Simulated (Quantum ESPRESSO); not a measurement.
# Te on Mg(0001), fcc start, 2x2 cell: photoemission fingerprints, part 6 of 6

Aim: how the adsorbate changes the work function, the valence spectrum and the core levels in Te on Mg(0001), fcc start, 2x2 cell.

Quantum ESPRESSO 7.5; DFT, PBE, plane waves, ultrasoft GBRV pseudopotentials, scalar-relativistic.

So far, work function, upper face (eV): step 2 (the clean face: planar potential) 3.76; step 6 (17 atoms, operation self-consistent run) 4.64.

## 8. Bands by layer (continued)

Peaks of A(k,E) at the labelled points: for each region the eleven nearest the zero at most, each over 6 % of that point's highest, less those above the energy where the solved bands run out; weight and spread sum the levels within three half widths or 0.3 eV, so near peaks share levels. Peaks of the spectral function, the first 40 of 102 rows:

| point | weight on | E (eV) | A (1/eV) | weight near the peak | rms spread of levels (eV) |
| --- | --- | --- | --- | --- | --- |
| K | total | -2.04 | 0.859 | 0.427 | 0.093 |
| K | total | -0.3 | 5.746 | 3.275 | 0.124 |
| K | total | 0.38 | 5.635 | 2.478 | 0.018 |
| K | total | 1.28 | 2.141 | 1.152 | 0.146 |
| K | total | 2.22 | 4.351 | 2.091 | 0.043 |
| K | total | 2.98 | 2.538 | 1.095 | 0.026 |
| K | top | -3.18 | 0.292 | 0.127 | 0.015 |
| K | top | -2.04 | 0.779 | 0.42 | 0.093 |
| K | top | -0.72 | 0.848 | 0.665 | 0.175 |
| K | top | -0.46 | 0.85 | 0.703 | 0.19 |
| K | top | 0.38 | 1.634 | 0.732 | 0.018 |
| K | top | 1.1 | 0.649 | 0.47 | 0.161 |
| K | top | 1.26 | 0.682 | 0.47 | 0.161 |
| K | top | 2.24 | 1.021 | 0.486 | 0.047 |
| K | top | 2.98 | 0.785 | 0.343 | 0.026 |
| K | middle | -0.3 | 2.829 | 1.578 | 0.101 |
| K | middle | 0.38 | 1.138 | 0.454 | 0.019 |
| K | middle | 1.28 | 0.675 | 0.344 | 0.127 |
| K | middle | 2.22 | 1.615 | 0.78 | 0.041 |
| K | middle | 2.98 | 0.774 | 0.332 | 0.028 |
| K | bottom | -0.28 | 2.219 | 1.165 | 0.084 |
| K | bottom | 0.38 | 2.862 | 1.292 | 0.018 |
| K | bottom | 1.28 | 0.784 | 0.338 | 0.104 |
| K | bottom | 2.2 | 1.741 | 0.824 | 0.038 |
| K | bottom | 3 | 0.985 | 0.419 | 0.023 |
| Γ | total | -6.64 | 2.184 | 0.993 | 0 |
| Γ | total | -5.82 | 2.172 | 0.976 | 0 |
| Γ | total | -4.52 | 2.082 | 0.952 | 0 |
| Γ | total | -2.88 | 1.752 | 0.877 | 0.137 |
| Γ | total | -2.2 | 0.865 | 0.412 | 0.11 |
| Γ | total | -1.7 | 0.423 | 0.118 | 0.019 |
| Γ | total | -1 | 1.429 | 0.642 | 0.033 |
| Γ | total | -0.48 | 0.739 | 0.302 | 0.092 |
| Γ | total | 0.9 | 0.615 | 0.227 | 0.058 |
| Γ | total | 1.42 | 1.7 | 0.771 | 0.019 |
| Γ | total | 3.1 | 1.945 | 1.065 | 0.116 |
| Γ | top | -4.52 | 0.651 | 0.299 | 0 |
| Γ | top | -2.88 | 0.552 | 0.334 | 0.198 |
| Γ | top | -2.44 | 0.338 | 0.456 | 0.304 |
| Γ | top | -2.2 | 0.358 | 0.217 | 0.129 |

States with weight above 0.08 nearest the zero at K of the zone, within the window kept, -6.6 to 3.2 eV (levels that the program groups as degenerate share a row):

| E (eV) | weight, total | weight, top | weight, middle | weight, bottom |
| --- | --- | --- | --- | --- |
| -0.76 | 0.20 | 0.17 | 0.02 | 0.01 |
| -0.70 | 0.19 | 0.14 | 0.04 | 0.00 |
| -0.47 | 0.68 | 0.22 | 0.31 | 0.14 |
| -0.31 | 0.95 | 0.05 | 0.38 | 0.52 |
| -0.30 | 0.93 | 0.08 | 0.66 | 0.20 |
| -0.19 | 0.52 | 0.04 | 0.18 | 0.30 |
| 0.37 | 0.97 | 0.06 | 0.14 | 0.78 |
| 0.37 | 0.73 | 0.44 | 0.15 | 0.14 |
| 0.41 | 0.78 | 0.23 | 0.17 | 0.38 |
| 0.91 | 0.17 | 0.12 | 0.03 | 0.02 |

States with weight above 0.08 nearest the zero at Γ of the zone, within the window kept, -6.6 to 3.2 eV (levels that the program groups as degenerate share a row):

| E (eV) | weight, total | weight, top | weight, middle | weight, bottom |
| --- | --- | --- | --- | --- |
| -2.89 | 0.78 | 0.24 | 0.19 | 0.35 |
| -2.45 | 0.10 | 0.10 | 0.00 | 0.00 |
| -2.19 | 0.32 | 0.12 | 0.05 | 0.14 |
| -1.70 | 0.10 | 0.04 | 0.02 | 0.04 |
| -1.00 | 0.62 | 0.16 | 0.18 | 0.27 |
| -0.47 | 0.28 | 0.11 | 0.07 | 0.10 |
| 0.90 | 0.21 | 0.07 | 0.04 | 0.09 |
| 1.43 | 0.77 | 0.22 | 0.15 | 0.39 |
| 2.80 | 0.20 | 0.09 | 0.02 | 0.07 |
| 3.10 | 0.86 | 0.18 | 0.11 | 0.38 |

States with weight above 0.08 nearest the zero at M of the zone, within the window kept, -6.6 to 3.2 eV (levels that the program groups as degenerate share a row):

| E (eV) | weight, total | weight, top | weight, middle | weight, bottom |
| --- | --- | --- | --- | --- |
| -1.70 | 0.30 | 0.03 | 0.10 | 0.16 |
| -1.17 | 0.67 | 0.17 | 0.11 | 0.38 |
| -1.11 | 0.33 | 0.07 | 0.06 | 0.20 |
| -1.00 | 0.13 | 0.05 | 0.03 | 0.04 |
| -0.82 | 0.66 | 0.23 | 0.19 | 0.24 |
| -0.47 | 0.24 | 0.07 | 0.09 | 0.08 |
| 0.19 | 0.67 | 0.18 | 0.21 | 0.28 |
| 0.34 | 0.33 | 0.08 | 0.11 | 0.14 |
| 0.68 | 0.66 | 0.20 | 0.23 | 0.23 |
| 0.90 | 0.26 | 0.07 | 0.09 | 0.11 |

## 9. With spin–orbit coupling: self-consistent run

This step: DFT, PBE, plane waves, norm-conserving PseudoDojo pseudopotentials, with spin-orbit coupling (Quantum ESPRESSO 7.5).

Spin–orbit coupling splits and shifts levels of heavy atoms, so the bands are solved again with spinors. It starts from the last accepted geometry of the run before, which hadn't met its force target.

Contents of scf.in:

```
&control
  calculation = 'scf'
  prefix = 'pes'
  outdir = './tmp'
  pseudo_dir = './pp'
  tprnfor = .true.
  tefield = .true.
  dipfield = .true.
/
&system
  ibrav = 0
  nat = 17
  ntyp = 2
  ecutwfc = 84.0
  ecutrho = 336.0
  occupations = 'smearing'
  nbnd = 224
  smearing = 'fd'
  degauss = 0.00367
  noncolin = .true.
  lspinorb = .true.
  edir = 3
  emaxpos = 0.98
  eopreg = 0.04
  eamp = 0.0
/
&electrons
  conv_thr = 1e-07
  mixing_beta = 0.3
  electron_maxstep = 120
  mixing_mode = 'local-TF'
/
ATOMIC_SPECIES
Te 127.6000 Te.upf
Mg 24.3050 Mg.upf
CELL_PARAMETERS angstrom
 6.380000140 0.000000000 0.000000000
 3.190000070 5.525239620 0.000000000
 0.000000000 0.000000000 24.534998720
ATOMIC_POSITIONS crystal
Te 0.166980960 0.166667090 0.705921720
Mg -0.003162580 -0.003200950 0.621845870
Mg 0.506601220 -0.003281650 0.621787140
Mg -0.003203140 0.506482640 0.621816460
Mg 0.499991120 0.499999740 0.620991580
Mg 0.833801110 0.333096520 0.515974080
Mg 0.333095960 0.333101680 0.515961260
Mg 0.833371680 0.833333220 0.515940360
Mg 0.333093370 0.833801610 0.515967660
Mg 0.000000000 0.000000000 0.411453030
Mg 0.500000000 0.000000000 0.411453030
Mg 0.000000000 0.500000000 0.411453030
Mg 0.500000000 0.500000000 0.411453030
Mg 0.833333330 0.333333330 0.305685760
Mg 0.333333330 0.333333330 0.305685760
Mg 0.833333330 0.833333330 0.305685760
Mg 0.333333330 0.833333330 0.305685760
K_POINTS automatic
6 6 1 0 0 0
```

Command:

```console
OMP_NUM_THREADS=1 mpirun -n 8 pw.x -nk 4 -in scf.in > scf.out
```

What it wrote:

```text
[banner, memory and clock lines left out]
Program PWSCF v.7.5 starts

          URL

     Presently no symmetry can be used with electric field

     bravais-lattice index     =            0
     lattice parameter (alat)  =      12.0565  a.u.
     unit-cell volume          =    5836.5263 (a.u.)^3
     number of atoms/cell      =           17
     number of atomic types    =            2
     number of electrons       =       176.00
     number of Kohn-Sham states=          224
     kinetic-energy cutoff     =      84.0000  Ry
     charge density cutoff     =     336.0000  Ry
     scf convergence threshold =      1.0E-07
     mixing beta               =       0.3000
     number of iterations used =            8  local-TF  mixing
     Exchange-correlation= PBE
                           (   1   4   3   4   0   0   0)
     Non magnetic calculation with spin-orbit

     celldm(1)=  12.056453  celldm(2)=   0.000000  celldm(3)=   0.000000
     celldm(4)=   0.000000  celldm(5)=   0.000000  celldm(6)=   0.000000

     crystal axes: (cart. coord. in units of alat)
               a(1) = (   1.000000   0.000000   0.000000 )
               a(2) = (   0.500000   0.866025   0.000000 )
               a(3) = (   0.000000   0.000000   3.845611 )

     reciprocal axes: (cart. coord. in units 2 pi/alat)
               b(1) = (  1.000000 -0.577351  0.000000 )
               b(2) = (  0.000000  1.154701  0.000000 )
               b(3) = (  0.000000  0.000000  0.260037 )

     PseudoPot. # 1 for Te read from file:
     ./pp/Te.upf
     Pseudo is Norm-conserving + core correction, Zval = 16.0
     Generated using ONCVPSP code by D. R. Hamann
     Using radial grid of 1324 points, 10 beta functions with:
                l(1) =   0
                l(2) =   0
                l(3) =   1
[...]
PseudoPot. # 2 for Mg read from file:
     ./pp/Mg.upf
     Pseudo is Norm-conserving, Zval = 10.0
     Generated using ONCVPSP code by D. R. Hamann
     Using radial grid of 1510 points,  6 beta functions with:
[...]
l(5) =   1
                l(6) =   1

     atomic species   valence    mass     pseudopotential
     Te               16.00   127.60000     Te( 1.00)
     Mg               10.00    24.30500     Mg( 1.00)

     No symmetry found

   Cartesian axes

     site n.     atom                  positions (alat units)
         1        Te     tau(   1) = (   0.2503145   0.1443379   2.7147003  )
         2        Mg     tau(   2) = (  -0.0047631  -0.0027721   2.3913773  )
         3        Mg     tau(   3) = (   0.5049604  -0.0028420   2.3911515  )
         4        Mg     tau(   4) = (   0.2500382   0.4386266   2.3912642  )
[...]
16        Mg     tau(  16) = (   1.2500000   0.7216875   1.1755485  )
        17        Mg     tau(  17) = (   0.7500000   0.7216875   1.1755485  )

     number of k points=    20  Fermi-Dirac smearing, width (Ry)=  0.0037
                       cart. coord. in units 2pi/alat
        k(    1) = (   0.0000000   0.0000000   0.0000000), wk =   0.0277778
        k(    2) = (   0.0000000   0.1924502   0.0000000), wk =   0.0555556
        k(    3) = (   0.0000000   0.3849004   0.0000000), wk =   0.0555556
[...]
k(   19) = (  -0.5000000   0.6735756   0.0000000), wk =   0.0555556
        k(   20) = (  -0.5000000  -0.2886753   0.0000000), wk =   0.0277778

     Dense  grid:   606865 G-vectors     FFT dimensions: (  72,  72, 288)

     Initial potential from superposition of free atoms

     starting charge     175.9870, renormalised to     176.0000

     negative rho (up, down):  1.035E-04 0.000E+00

     Adding external electric field

     Computed dipole along edir(3) :
        Dipole               -0.0109 Ry au,         -0.0276 Debye
        Dipole field         -0.0000 Ry au,

        Potential amp.        0.0021 Ry
        Total length         44.5099 bohr

     Starting wfcs are  178 randomized atomic wfcs +   46 random wfcs

     per-process dynamical memory:  2035.9 Mb

     Self-consistent Calculation

     iteration #  1     ecut=    84.00 Ry     beta= 0.30
     Davidson diagonalization with overlap

signal 9 (Killed).
```

It took 86 s on 8 MPI ranks of Arm Neoverse V2, shared host.

The run ended with an error.

## 10. Summary of results

- work function: 4.64 eV (other face 3.73 eV)
- change from the clean face: +0.88 eV

What this shows: The Fermi level of Te on Mg(0001), fcc start, 2x2 cell lies 4.64 eV (other face 3.73 eV) below the vacuum, a change of +0.88 eV from the clean face. The sign fits the charge transfer: Te is more electronegative than the metal and draws charge outwards, a dipole that raises the barrier. No level with weight over 0.3 between −3.0 and 3.0 eV at the labelled points has over 60 % of its weight in the top region and under 6 % in the middle, the test used here for a surface state; levels near these limits can still be surface states of a thicker slab. After relaxation Te1 stands 2.07 Å above the top layer, bonded to 3 Mg atoms at 2.79 Å. The bare lower face differs from the lower face of the clean 1×1 slab by 0.03 eV, a measure of the error from mesh and slab. A full set of core levels wasn't obtained in this session. At 21.2 eV the valence spectrum has its highest listed peak within 10.8 eV at 2.4 eV (Te 5p). At 1486.7 eV the valence spectrum has its highest listed peaks within 12.2 eV at 2.5 eV (Te 5p) and 10.6 eV (Te 5s). The shell named is the one with most of the intensity, cross sections included, not always the one with most states there. Spin–orbit coupling is left out, which matters for the heavy atoms here. The slab's own atoms span 7.8 Å, so bulk bands appear as a few quantum-well levels, and states of the two faces can mix.

[Logs are printed without paths, hosts, clocks, repeated set-up lines and the standing remarks that a program may print on its own settings, such as how far it seeks lower states.]

[Hosts, paths, dates, database ids (printed as entryN), source tags and the programs' standing remarks are cut or masked in the printed files.]

[Maps of the electrostatic potential energy from the unnamed code leave out the sawtooth potential of an applied field or a dipole correction, so their vacuum need not be flat; work functions include it.]
